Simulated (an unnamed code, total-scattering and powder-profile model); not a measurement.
# What does this PDF say?

The sample is crystalline SiSn4Bi. Simulated PDF in the usual small-box form: Gaussian pair peaks weighted by bi bj/⟨b⟩² (atomic numbers for X-rays), the baseline −4πρ₀r, resolution damping and a Fourier cut at Qmax. Settings: X-ray weights (bi = Z), Uiso Bi 0.0046, Sn 0.0047, Si 0.0068 Å², Qmax 25 Å⁻¹, Qdamp 0.045 Å⁻¹, Qbroad 0.02 Å⁻¹, δ₂ 0 Å², r up to 12.0 Å.

```text
 0.90  -0.40   1.00  -0.45   1.10  -0.51   1.20  -0.53
 1.30  -0.60   1.40  -0.63   1.50  -0.68   1.60  -0.74
 1.70  -0.75   1.80  -0.83   1.90  -0.85   2.00  -0.90
 2.10  -0.96   2.20  -0.97   2.30  -1.05   2.40  -1.08
 2.50  -1.12   2.60  -1.18   2.70  -1.10   2.80  -0.81
 2.90  -0.35   3.00  -0.12   3.10   0.83   3.20   3.79
 3.30   5.90   3.40   3.69   3.50  -0.06   3.60  -0.69
 3.70   0.68   3.80   0.65   3.90  -0.66   4.00  -1.57
 4.10  -1.76   4.20  -1.77   4.30  -1.12   4.40   0.49
 4.50   0.88   4.60  -0.45   4.70  -1.29   4.80  -0.65
 4.90   1.06   5.00   1.50   5.10  -0.33   5.20  -1.79
 5.30  -2.00   5.40  -1.74   5.50  -1.63   5.60  -1.75
 5.70  -0.30   5.80   2.24   5.90   3.93   6.00   4.43
 6.10   3.29   6.20   1.84   6.30   0.64   6.40  -1.43
 6.50  -2.37   6.60  -1.79   6.70  -1.84   6.80  -2.28
 6.90  -2.58   7.00  -1.49   7.10   1.45   7.20   2.45
 7.30   1.07   7.40   0.74   7.50   0.20   7.60  -1.38
 7.70  -1.38   7.80  -0.93   7.90  -0.56   8.00   0.84
 8.10   0.89   8.20   0.53   8.30   1.79   8.40   1.22
 8.50  -0.37   8.60   0.39   8.70   1.47   8.80   1.88
 8.90   2.01   9.00   0.74   9.10  -0.70   9.20  -1.01
 9.30  -1.19   9.40  -1.54   9.50  -1.79   9.60  -1.50
 9.70  -0.38   9.80  -0.11   9.90  -1.60  10.00  -2.98
10.10  -1.99  10.20   1.09  10.30   2.71  10.40   1.76
10.50   1.00  10.60   0.36  10.70  -0.71  10.80  -0.48
10.90   0.38  11.00   0.16  11.10  -0.63  11.20  -0.73
11.30  -0.41  11.40   0.09  11.50   2.19  11.60   4.00
11.70   2.05  11.80  -0.93
```
(pairs of r in Å and G in Å⁻²)

Q: Which pairs make the first peaks, at what distances and how many?

| maximum (Å) | G (Å⁻²) | heaviest pairs near it |
| --- | --- | --- |
| 3.30 | 5.9 | Bi–Sn 3.338 Å, 8 per Bi on average; Sn–Sn 3.148 to 3.242 Å, 4 per Sn on average |
| 3.75 | 0.9 | Sn–Sn 3.748 Å, 2 per Sn on average; Bi–Bi 3.748 Å, 2 per Bi on average |

Weights bi bj/⟨b⟩² an atom pair: Bi–Bi 2.81, Bi–Sn 1.69, Bi–Si 0.47, Sn–Sn 1.02, Sn–Si 0.29, Si–Si 0.08.

Further pairs under 3.3 Å, not among the heaviest above: Sn–Si 2.931 Å, 2 per Sn.

Below the shortest distance G follows −4πρ₀r with ρ₀ = 0.0361 Å⁻³, a slope of -0.453 Å⁻³. The cut at Qmax adds ripples of period 2π/Qmax = 0.25 Å.

The structure:

Space group Immm (no. 71), a = 3.7482 Å, b = 7.7670 Å, c = 11.4223 Å.

```csv
site,atom,x,y,z
2a,Bi,0,0,0
8l,Sn,1/2,0.7077,0.1378
2d,Si,0,1/2,0
```

The structure is made up (other elements in a known structure type) and was relaxed with DFT (r2SCAN) in that symmetry; it need not be stable.

Cost of the run (unnamed code, cell relaxation, r2SCAN, SiSn4Bi, 6 atoms, k-mesh 8×8×8, cutoff 500 eV): 2.1 min of wall time on 4 threads of Intel Xeon Platinum 8488C (Sapphire Rapids), shared host.

[Logs are printed without paths, hosts, clocks, repeated set-up lines and the standing remarks that a program may print on its own settings, such as how far it seeks lower states.]

[A formula made up here can match a known compound.]
